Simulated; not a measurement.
# NaH/NaF: band offsets and transmission through a thin layer, part 4 of 6

Is the second crystal in NaH/NaF a barrier for electrons, for holes, or both? The lead is NaH rock salt(001) and the layer set into it NaF rock salt(001), on a common net of side 3.422 Å (+0.0 % and +3.0 % against typed lattice constants near PBE's). Layer spacings come from each crystal relaxed along the normal on that net, and the joins take the mean spacing. The first steps treat the bulk crystals alone. PBEsol has lattice constants of its own, so the true strain differs.

PBEsol DFT, plane waves, PAW files (the session's first sound run).

So far, slowest decay in the lead, at its filling level (Å⁻¹): step 6 (T(E) of the stack, stack NaH 8 / NaF 2, barrier thickness …) 0.330.

### Step 7. Transmission through the layer, stack NaH 8 / NaF 3, barrier thickness 6.87 Å

Level of this step: PBEsol DFT, plane waves, PAW files; ballistic transmission by layer matching, the first crystal as both leads.

System of this step: NaH (8) / NaF (3). The cell holds 22 atoms: 8 H, 11 Na and 3 F. Its edges and angles: a = 3.422 Å, b = 3.422 Å, c = 25.996 Å, α = 86.2°, β = 86.2°, γ = 90.0°. Regions: 0: NaH, 16 atoms (8 H and 8 Na); 1: NaF, 6 atoms (3 F and 3 Na). The structure's axis is c.

A thicker layer on the same net, with the same lead.

The input, input.yaml:

```yaml
crystal:
  lattice:
    - [3.422, 0.0, 0.0]
    - [0.0, 3.422, 0.0]
    - [1.711, 1.711, 25.8830155651]
  atoms:
    - { symbol: H, position: [0.0, 0.0, 0.0] }
    - { symbol: Na, position: [0.5, 0.5, 0.0] }
    - { symbol: H, position: [0.4539659271, 0.4539659271, 0.0920681458] }
    - { symbol: Na, position: [-0.0460340729, -0.0460340729, 0.0920681458] }
    - { symbol: H, position: [-0.0920681458, -0.0920681458, 0.1841362916] }
    - { symbol: Na, position: [0.4079318542, 0.4079318542, 0.1841362916] }
    - { symbol: H, position: [0.3618977813, 0.3618977813, 0.2762044374] }
    - { symbol: Na, position: [-0.1381022187, -0.1381022187, 0.2762044374] }
    - { symbol: H, position: [-0.1841362916, -0.1841362916, 0.3682725832] }
    - { symbol: Na, position: [0.3158637084, 0.3158637084, 0.3682725832] }
    - { symbol: H, position: [0.2698296355, 0.2698296355, 0.460340729] }
    - { symbol: Na, position: [-0.2301703645, -0.2301703645, 0.460340729] }
    - { symbol: H, position: [-0.2762044374, -0.2762044374, 0.5524088747] }
    - { symbol: Na, position: [0.2237955626, 0.2237955626, 0.5524088747] }
    - { symbol: H, position: [0.1777614897, 0.1777614897, 0.6444770205] }
    - { symbol: Na, position: [-0.3222385103, -0.3222385103, 0.6444770205] }
    - { symbol: F, position: [-0.3672101162, -0.3672101162, 0.7344202324] }
    - { symbol: Na, position: [0.1327898838, 0.1327898838, 0.7344202324] }
    - { symbol: F, position: [0.0888807449, 0.0888807449, 0.8222385103] }
    - { symbol: Na, position: [-0.4111192551, -0.4111192551, 0.8222385103] }
    - { symbol: F, position: [-0.4550283941, -0.4550283941, 0.9100567882] }
    - { symbol: Na, position: [0.0449716059, 0.0449716059, 0.9100567882] }
kpoints:
  mp_grid: { grid: [8, 8, 1] }
scf:
  occupations: { method: fixed }
  max_iter: 120
hamiltonian:
  xc: pbesol
output:
  eigenvalues: true
  transmission:
    leads: [[6, 8]]
    kpoints: [[0.0, 0.0], [0.0, 0.5]]
    e_range: [-1.5, 5.6]
    de: 0.09
  write_potential: true
  write_density: true
  volumetric_format: npy
  elf: true
```

On the command line:

```bash
$ dft run input.yaml --threads 4 --pin off --max-ram 8192MiB --backend cpu --events-out ev --progress --plain --runs-dir out
```

Numbers of over 12 decimals in the logs are rounded to 6 here.

The log of the run:

```text
Warning: crystal.symmetry: narrowed to the stabiliser of the k-point mesh — unitary ops 16 → 4; excluded 12 operations that carry a point of the 8×8×1 mesh (shift [0, 0, 0]) off the mesh (the run samples exactly the mesh kpoints.mp_grid names, as under crystal.symmetry.detect: false, and its converged state has the mesh's symmetry, not the crystal's; ε∞, the Born charges and the force constants of a linear response (`dielectric:` by the response, `phonons.method: dfpt`) are averaged over those of the crystal's operations that the state keeps within a tolerance, where `mesh_tensors`, `unaveraged_element` or `gamma_mean_max_change_ev_ang2` stands beside them; [rest of the remark cut]
[...]
Crystal: 22 atoms, lattice volume = 303.092 Å³
Basis set: ecut = 420 eV, 5935 PW (Γ)
Bands: 86, of which v1, the nominal top of the filled ones, is band 64 counted from 1 (63 counted from 0)
Symmetry: 4 space group operations
k-points: 21 of 64
[...]
SCF iter   1: F=—  HF=-18771.993311 eV  |F-HF|=—  |Δ(HF+E_count)|=         —  Δρ=8.27e-3  dr2=1.53e-1  ethr=1.77e-3  ⟨swp⟩=4.9  Hψ=5587  notcnv=0  defer=396
[...]
SCF iter   7: F=-18771.935731 eV  HF=-18771.935731 eV  |F-HF|=8.42e-8  |Δ(HF+E_count)|=   9.19e-7  Δρ=5.24e-6  dr2=4.15e-8  ethr=7.81e-11  ⟨swp⟩=13.7  Hψ=10272  notcnv=0
SCF 1 converged in 7 iterations: F = -18771.935731 eV  dr2 = 4.15e-8
[...]
transmission: 11 of 74 steps passed
transmission: 19 of 74 steps passed
[...]
transmission: 74 of 74 steps passed
SCF converged after 7 iterations
Free energy (F): -18771.935731 eV
[...]
Internal energy: -18771.935731 eV  (E = F + TS)
E sigma→0 (E₀):  -18771.935731 eV
Fermi energy:    1.489704 eV
[...]
--- Band table (eV; the first three rows and the last of 21) ---
  k-point 0: bands = [... 60 lower, -0.4293, 0.1915, 0.7441, 1.2105, 5.0482, 6.0362, 6.3145, 7.3637, ... 18 higher]
  k-point 1: bands = [... 60 lower, -0.2799, 0.3067, 0.8393, 1.2652, 5.3332, 6.2098, 6.4543, 7.2580, ... 18 higher]
  k-point 2: bands = [... 60 lower, 0.0977, 0.5926, 1.0216, 1.3187, 6.0200, 6.5094, 6.5590, 6.6398, ... 18 higher]
  k-point 20: bands = [... 60 lower, 1.4401, 1.4410, 1.4893, 1.4897, 5.9667, 5.9667, 6.1873, 6.1874, ... 18 higher]
--- Transmission ---
  basis      : 101 plane waves across, 37 finite elements along
  points     : 2, as listed
[...]
channels       : 0.000000e0 a spin
[...]
slowest decay  : 0.3259 /Å at (0.0000, 0.0000)
  junction   : crystal 0 to crystal 0, 8.71 to 32.21 Å
    transmission   : 0.000000e0 a spin
[...]
```

It took 11 s on 4 threads of Arm Neoverse V2, shared host; peak memory 0.95 GiB.

Numbers from this step:

```yaml
free_energy: -18771.9357 eV
fermi_energy: 1.490 eV
gap_on_the_k_mesh: 3.558 eV
potential_step_in_the_lower_lead: 0.2 meV
```

One spin. The transmission, mean over the listed wavevectors by energy, zero at the highest filled level on the SCF mesh:

```
energy (eV)  transmission, mean over the listed wavevectors
      -1.50                                         0.00334
      -1.32                                         0.00264
      -1.14                                         0.00208
      -0.96                                         0.00163
      -0.78                                         0.00124
      -0.51                                          7.3e-4
      -0.33                                          4.1e-4
      -0.15                                          9.1e-5
       0.03                                               0
       0.21                                               0
       0.39                                               0
       0.57                                               0
       0.75                                               0
       0.93                                               0
       1.20                                               0
       1.38                                               0
       1.56                                               0
       1.74                                               0
       1.92                                               0
       2.10                                               0
       2.28                                               0
       2.46                                               0
       2.64                                               0
       2.82                                               0
       3.09                                               0
       3.27                                               0
       3.45                                               0
       3.63                                          1.7e-6
       3.81                                          2.2e-5
       3.99                                          4.1e-5
       4.17                                          6.0e-5
       4.35                                          8.0e-5
       4.53                                          1.0e-4
       4.80                                           0.252
       4.98                                           0.318
       5.16                                           0.366
       5.34                                           0.406
       5.52                                           0.440
```

ELF in the ca plane at fractional y = 0.045, with atoms of H and F and Na within 0.2 Å of it. It is the smooth field of the valence electrons, not physical close to the nuclei.

Ten even steps from '0' (0.18 × 1e-1) to '9' (9.96 × 1e-1), each cell a mean:
```
99811555403999992025420179996100000001100001
99710355203999992025420289998200000003554210
87400000001789861001100168986200000003676410
11000000000122210000000012222000000001222100
00000111100000000134431000000013444200000001
42100000000000000257763000000038999610132002
98510000000121100123442000000038999710355203
99810243102788741000000000000026898610244103
99811555303999982001100134321001123200011002
```
Columns run along c (16.0 Å, from fractional 0.00 to 0.62 of the cell), rows up along a (3.4 Å). Atoms in or near the plane, at fractional coordinates: H at (0.00, 0.00).

Electrostatic potential energy in the ca plane at fractional y = 0.045, with atoms of H and F and Na within 0.2 Å of it. With pseudopotentials it is smooth inside the atoms' cores, unlike the true potential.

Ten even steps from '0' (-15 eV) to '9' (6 eV), each cell a mean:
```
27996000279986899851158999999998888999988999
99997411589998999851158999999998778899999999
99998777889999999876678999999998778899999999
99999999999999999988889999999999888999999999
99999999999998999999999998888999999999878899
99999999999998899999999987778999999998645789
99998878899999999999999987778999999997401589
79997523689999999988899998888999999998512689
06996000379999999875678999999999999998766789
```
Columns run along c (16.0 Å, from fractional 0.00 to 0.62 of the cell; values clipped at the 3rd and 97th percentile), rows up along a (3.4 Å). Atoms in or near the plane, at fractional coordinates: H at (0.00, 0.00).

Valence density in the ca plane at fractional y = 0.045, with atoms of H and F and Na within 0.2 Å of it. It is the smooth field of the valence electrons, not physical close to the nuclei.

Ten steps, logarithmic in the rise over the least value, from '0' (0.02 × 1e0 e/Å³) to '9' (9.53 × 1e0 e/Å³), each cell a mean:
```
43112799511233210135520011110000110000000000
22101466300123210035520011211000110000000000
10000011000011100012210001110000110000010000
00000000000000000000000000100000000000000000
00000000000000000000000000100000110000011000
00000000000000000000100001110001111000233100
11000010000000000000000000110001121101365200
32101354100111100000000000100000111000254200
53212698410122210012210001110000010000122100
```
Columns run along c (16.0 Å, from fractional 0.00 to 0.62 of the cell), rows up along a (3.4 Å). Atoms in or near the plane, at fractional coordinates: H at (0.00, 0.00).

At the listed wavevectors the lead's channels close after -0.15 eV and open again at +3.63 eV (grid energies). At +3.83 eV, 0.2 eV over the upper of these grid energies, the mean transmission is 2.5e-5, and at -0.35 eV it is 4.5e-4. In the worse lead the potential repeats within 0.2 meV, which the program lets pass.

### Step 8. T(E) of the stack, stack NaH 8 / NaF 5, barrier thickness 11.42 Å

System of this step: NaH (8) / NaF (5). The cell holds 26 atoms: 8 H, 13 Na and 5 F. Cell: a = 3.422 Å, b = 3.422 Å, c = 30.525 Å, α = 86.8°, β = 86.8°, γ = 90.0°. Regions: 0: NaH, 16 atoms (8 H and 8 Na); 1: NaF, 10 atoms (5 F and 5 Na). The structure's axis is c.

A thicker layer on the same net, with the same lead.

The input, input.yaml:

```yaml
crystal:
  lattice:
    - [3.422, 0.0, 0.0]
    - [0.0, 3.422, 0.0]
    - [1.711, 1.711, 30.4290192722]
  atoms:
    - { symbol: H, position: [0.0, 0.0, 0.0] }
    - { symbol: Na, position: [0.5, 0.5, 0.0] }
    - { symbol: H, position: [0.4608432788, 0.4608432788, 0.0783134425] }
    - { symbol: Na, position: [-0.0391567212, -0.0391567212, 0.0783134425] }
    - { symbol: H, position: [-0.0783134425, -0.0783134425, 0.156626885] }
    - { symbol: Na, position: [0.4216865575, 0.4216865575, 0.156626885] }
    - { symbol: H, position: [0.3825298363, 0.3825298363, 0.2349403274] }
    - { symbol: Na, position: [-0.1174701637, -0.1174701637, 0.2349403274] }
    - { symbol: H, position: [-0.156626885, -0.156626885, 0.3132537699] }
    - { symbol: Na, position: [0.343373115, 0.343373115, 0.3132537699] }
    - { symbol: H, position: [0.3042163938, 0.3042163938, 0.3915672124] }
    - { symbol: Na, position: [-0.1957836062, -0.1957836062, 0.3915672124] }
    - { symbol: H, position: [-0.2349403274, -0.2349403274, 0.4698806549] }
    - { symbol: Na, position: [0.2650596726, 0.2650596726, 0.4698806549] }
    - { symbol: H, position: [0.2259029513, 0.2259029513, 0.5481940974] }
    - { symbol: Na, position: [-0.2740970487, -0.2740970487, 0.5481940974] }
    - { symbol: F, position: [-0.3123500323, -0.3123500323, 0.6247000646] }
    - { symbol: Na, position: [0.1876499677, 0.1876499677, 0.6247000646] }
    - { symbol: F, position: [0.1503007217, 0.1503007217, 0.6993985567] }
    - { symbol: Na, position: [-0.3496992783, -0.3496992783, 0.6993985567] }
    - { symbol: F, position: [-0.3870485243, -0.3870485243, 0.7740970487] }
    - { symbol: Na, position: [0.1129514757, 0.1129514757, 0.7740970487] }
    - { symbol: F, position: [0.0756022296, 0.0756022296, 0.8487955407] }
    - { symbol: Na, position: [-0.4243977704, -0.4243977704, 0.8487955407] }
    - { symbol: F, position: [-0.4617470164, -0.4617470164, 0.9234940327] }
    - { symbol: Na, position: [0.0382529836, 0.0382529836, 0.9234940327] }
kpoints:
  mp_grid: { grid: [8, 8, 1] }
scf:
  occupations: { method: fixed }
  max_iter: 120
hamiltonian:
  xc: pbesol
output:
  eigenvalues: true
  transmission:
    leads: [[6, 8]]
    kpoints: [[0.0, 0.0], [0.0, 0.5]]
    e_range: [-1.5, 5.6]
    de: 0.09
  write_potential: true
  write_density: true
  volumetric_format: npy
```

The log of the run:

```text
[...]
Crystal: 26 atoms, lattice volume = 356.326 Å³
Basis set: ecut = 420 eV, 6973 PW (Γ)
Bands: 106, of which v1, the nominal top of the filled ones, is band 80 counted from 1 (79 counted from 0)
Symmetry: 4 space group operations
k-points: 21 of 64
[...]
k-point 20: bands = [... 76 lower, 1.6994, 1.6994, 1.7484, 1.7484, 6.2256, 6.2256, 6.4462, 6.4462, ... 22 higher]
--- Transmission ---
  basis      : 101 plane waves across, 42 finite elements along
  points     : 2, as listed
[...]
channels       : 0.000000e0 a spin
[...]
slowest decay  : 0.3233 /Å at (0.0000, 0.0000)
  junction   : crystal 0 to crystal 0, 8.71 to 36.75 Å
    transmission   : 0.000000e0 a spin
[...]
[key lines of the parts left out:]
SCF converged after 7 iterations
Free energy (F): -23329.720454 eV
Fermi energy:    1.748405 eV
```

The job ended after 16 s (4 threads; peak memory 1.2 GiB; 60 s of CPU time).

At the listed wavevectors the lead's channels close after -0.15 eV and open again at +3.63 eV (grid energies). At +3.83 eV, 0.2 eV over the upper of these grid energies, the mean transmission is 6.6e-9, and at -0.35 eV it is 4.0e-6. In the worse lead the potential repeats within 0.4 meV, which the program lets pass.

### Step 9. T(E) of the stack, stack NaH 8 / NaF 7, barrier thickness 15.97 Å

System of this step: NaH (8) / NaF (7). The cell holds 30 atoms: 8 H, 15 Na and 7 F. Cell: a = 3.422 Å, b = 3.422 Å, c = 35.059 Å, α = 87.2°, β = 87.2°, γ = 90.0°. Regions: 0: NaH, 16 atoms (8 H and 8 Na); 1: NaF, 14 atoms (7 F and 7 Na). The structure's axis is c.

A thicker layer on the same net, with the same lead.

The input, input.yaml:

```yaml
crystal:
  lattice:
    - [3.422, 0.0, 0.0]
    - [0.0, 3.422, 0.0]
    - [1.711, 1.711, 34.9750229792]
  atoms:
    - { symbol: H, position: [0.0, 0.0, 0.0] }
    - { symbol: Na, position: [0.5, 0.5, 0.0] }
    - { symbol: H, position: [0.4659328137, 0.4659328137, 0.0681343727] }
    - { symbol: Na, position: [-0.0340671863, -0.0340671863, 0.0681343727] }
    - { symbol: H, position: [-0.0681343727, -0.0681343727, 0.1362687454] }
    - { symbol: Na, position: [0.4318656273, 0.4318656273, 0.1362687454] }
    - { symbol: H, position: [0.397798441, 0.397798441, 0.2044031181] }
    - { symbol: Na, position: [-0.102201559, -0.102201559, 0.2044031181] }
    - { symbol: H, position: [-0.1362687454, -0.1362687454, 0.2725374908] }
    - { symbol: Na, position: [0.3637312546, 0.3637312546, 0.2725374908] }
    - { symbol: H, position: [0.3296640683, 0.3296640683, 0.3406718635] }
    - { symbol: Na, position: [-0.1703359317, -0.1703359317, 0.3406718635] }
    - { symbol: H, position: [-0.2044031181, -0.2044031181, 0.4088062361] }
    - { symbol: Na, position: [0.2955968819, 0.2955968819, 0.4088062361] }
    - { symbol: H, position: [0.2615296956, 0.2615296956, 0.4769406088] }
    - { symbol: Na, position: [-0.2384703044, -0.2384703044, 0.4769406088] }
    - { symbol: F, position: [-0.2717512197, -0.2717512197, 0.5435024394] }
    - { symbol: Na, position: [0.2282487803, 0.2282487803, 0.5435024394] }
    - { symbol: F, position: [0.1957541361, 0.1957541361, 0.6084917277] }
    - { symbol: Na, position: [-0.3042458639, -0.3042458639, 0.6084917277] }
    - { symbol: F, position: [-0.336740508, -0.336740508, 0.6734810161] }
    - { symbol: Na, position: [0.163259492, 0.163259492, 0.6734810161] }
    - { symbol: F, position: [0.1307648478, 0.1307648478, 0.7384703044] }
    - { symbol: Na, position: [-0.3692351522, -0.3692351522, 0.7384703044] }
    - { symbol: F, position: [-0.4017297964, -0.4017297964, 0.8034595928] }
    - { symbol: Na, position: [0.0982702036, 0.0982702036, 0.8034595928] }
    - { symbol: F, position: [0.0657755594, 0.0657755594, 0.8684488811] }
    - { symbol: Na, position: [-0.4342244406, -0.4342244406, 0.8684488811] }
    - { symbol: F, position: [-0.4667190847, -0.4667190847, 0.9334381695] }
    - { symbol: Na, position: [0.0332809153, 0.0332809153, 0.9334381695] }
kpoints:
  mp_grid: { grid: [8, 8, 1] }
scf:
  occupations: { method: fixed }
  max_iter: 120
hamiltonian:
  xc: pbesol
output:
  eigenvalues: true
  dos: { projected: true, e_range: [-5, 7], de: 0.05 }
  transmission:
    leads: [[6, 8]]
    kpoints: [[0.0, 0.0], [0.0, 0.5]]
    e_range: [-1.5, 5.6]
    de: 0.09
  write_potential: true
  write_density: true
  volumetric_format: npy
checkpoint:
  write: b7.run
  compress: false
  write_wavefunctions: false
```

The log of the run:

```text
[...]
Crystal: 30 atoms, lattice volume = 409.560 Å³
Basis set: ecut = 420 eV, 7989 PW (Γ)
Bands: 126, of which v1, the nominal top of the filled ones, is band 96 counted from 1 (95 counted from 0)
Symmetry: 4 space group operations
k-points: 21 of 64
[...]
k-point 20: bands = [... 92 lower, 1.8912, 1.8912, 1.9401, 1.9401, 6.4173, 6.4173, 6.6379, 6.6379, ... 26 higher]
--- Transmission ---
  basis      : 101 plane waves across, 48 finite elements along
  points     : 2, as listed
[...]
channels       : 0.000000e0 a spin
[...]
slowest decay  : 0.3233 /Å at (0.0000, 0.0000)
  junction   : crystal 0 to crystal 0, 8.71 to 41.30 Å
    transmission   : 0.000000e0 a spin
[...]
[key lines of the parts left out:]
SCF converged after 7 iterations
Free energy (F): -27887.505182 eV
Fermi energy:    1.940120 eV
```

It took 23 s on 4 threads; peak memory 1.6 GiB; 89 s of CPU time.

One spin. The transmission, mean over the listed wavevectors by energy, zero at the highest filled level on the SCF mesh:

```
energy (eV)  transmission, mean over the listed wavevectors
    -1.5000                                          6.7e-7
    -1.2300                                          3.2e-7
    -0.9600                                          1.7e-7
    -0.7800                                          1.1e-7
    -0.5100                                          6.0e-8
    -0.2400                                          2.0e-8
     0.0300                                               0
     0.2100                                               0
     0.4800                                               0
     0.7500                                               0
     1.0200                                               0
     1.2900                                               0
     1.4700                                               0
     1.7400                                               0
     2.0100                                               0
     2.2800                                               0
     2.4600                                               0
     2.7300                                               0
     3.0000                                               0
     3.2700                                               0
     3.5400                                               0
     3.7200                                         5.9e-13
     3.9900                                         2.7e-12
     4.2600                                         6.5e-12
     4.5300                                         1.5e-11
     4.7100                                           0.400
     4.8000                                           0.499
     4.9800                                           0.434
     5.2500                                           0.386
     5.5200                                           0.440
```

At the listed wavevectors the lead's channels close after -0.15 eV and open again at +3.63 eV (grid energies). At +3.83 eV, 0.2 eV over the upper of these grid energies, the mean transmission is 1.3e-12, and at -0.35 eV it is 3.6e-8. In the worse lead the potential repeats within 0.5 meV, which the program lets pass.

(Part 4 of 6 ends here.)

[Logs are printed without paths, hosts, clocks, repeated set-up lines and the standing remarks that a program may print on its own settings, such as how far it seeks lower states.]

[Hosts, paths, dates, database ids (printed as entryN), source tags and the programs' standing remarks are cut or masked in the printed files.]
